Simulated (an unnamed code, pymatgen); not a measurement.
# What does Nb2BC look like in a diffractometer?

```cif
data_sample
_cell_length_a 3.15065
_cell_length_b 3.15065
_cell_length_c 11.06615
_cell_angle_alpha 90.0000
_cell_angle_beta 90.0000
_cell_angle_gamma 120.0000
_space_group_name_H-M_alt 'P6_3/mmc'
_space_group_IT_number 194
loop_
_space_group_symop_operation_xyz
  'x,y,z'
  '-x,-y,-z'
  'x-y,x,z+1/2'
  '-x+y,-x,-z+1/2'
  '-y,x-y,z'
  'y,-x+y,-z'
  '-x,-y,z+1/2'
  'x,y,-z+1/2'
  '-x+y,-x,z'
  'x-y,x,-z'
  'y,-x+y,z+1/2'
  '-y,x-y,-z+1/2'
  '-y,-x,-z+1/2'
  'y,x,z+1/2'
  '-x,-x+y,-z'
  'x,x-y,z'
  '-x+y,y,-z+1/2'
  'x-y,-y,z+1/2'
  'y,x,-z'
  '-y,-x,z'
  'x,x-y,-z+1/2'
  '-x,-x+y,z+1/2'
  'x-y,-y,-z'
  '-x+y,y,z'
loop_
_atom_site_label
_atom_site_type_symbol
_atom_site_fract_x
_atom_site_fract_y
_atom_site_fract_z
_atom_site_occupancy
  Nb1 Nb 0.666667 0.333333 0.61165 1
  C1 C 0.000000 0.000000 0.500000 1
  B1 B 0.333333 0.666667 0.750000 1
```

A made-up structure: cell and coordinates come from a PBEsol relaxation of a made-up starting structure.

Give the powder pattern for neutrons of λ = 2.52 Å (absorption by B left out), 2θ from 10° to 90° (lines of intensity 1 or more; no thermal factor).

| 2θ (°) | d (Å) | I | hkl |
| --- | --- | --- | --- |
| 26.326 | 5.5331 | 5.3 | 002 |
| 55.005 | 2.7285 | 2.9 | 100 |
| 56.799 | 2.6492 | 6.5 | 101 |
| 61.979 | 2.4472 | 34.3 | 102 |
| 70.114 | 2.1936 | 100.0 | 103 |
| 80.871 | 1.9427 | 42.0 | 104 |
| 86.183 | 1.8444 | 1.7 | 006 |

The strongest lines are 103 at 70.11°, 104 at 80.87° and 102 at 61.98°. Calculated with pymatgen: kinematic powder neutron diffraction, constant wavelength, bound coherent scattering lengths of natural elements, Lorentz factor 1/(sin² θ cos θ), nuclear scattering alone.

Intensity goes as |F|² × multiplicity × Lorentz factor, with F = Σ b exp(−B s²) × Σ exp 2πi(hx + ky + lz) over the elements, s = sin θ/λ (b in fm):

| hkl | s (Å⁻¹) | Nb: b·T × phase sum | C: b·T × phase sum | B: b·T × phase sum | abs F | m | L | I |
| --- | --- | --- | --- | --- | --- | --- | --- | --- |
| 103 | 0.228 | 7.05 × (-2.98) | 6.65 × (0.00) | 5.30 × (-1.73) | 30.2 | 12 | 3.7 | 100.0 |
| 101 | 0.189 | 7.05 × (-2.24) | 6.65 × (0.00) | 5.30 × (1.73) | 6.6 | 12 | 5.0 | 6.5 |
| 006 | 0.271 | 7.05 × (-1.93) | 6.65 × (2.00) | 5.30 × (-2.00) | 10.9 | 2 | 2.9 | 1.7 |

For 103, |F| is 58 % of what all atoms in phase would give; for 101 it is 13 %.

Wall times of the underlying runs (Nb2BC), all on 4 threads of Arm Neoverse V1, shared host:

| program | run | level | atoms | k-mesh | cutoff | wall time |
| --- | --- | --- | --- | --- | --- | --- |
| pymatgen | neutron powder pattern | – | – | – | – | 1.8 s |
| unnamed code | cell relaxation | PBEsol | 8 | 10×10×2 | 420 eV | 22 s |

[Logs are printed without paths, hosts, clocks, repeated set-up lines and the standing remarks that a program may print on its own settings, such as how far it seeks lower states.]

[A formula made up here can match a known compound.]
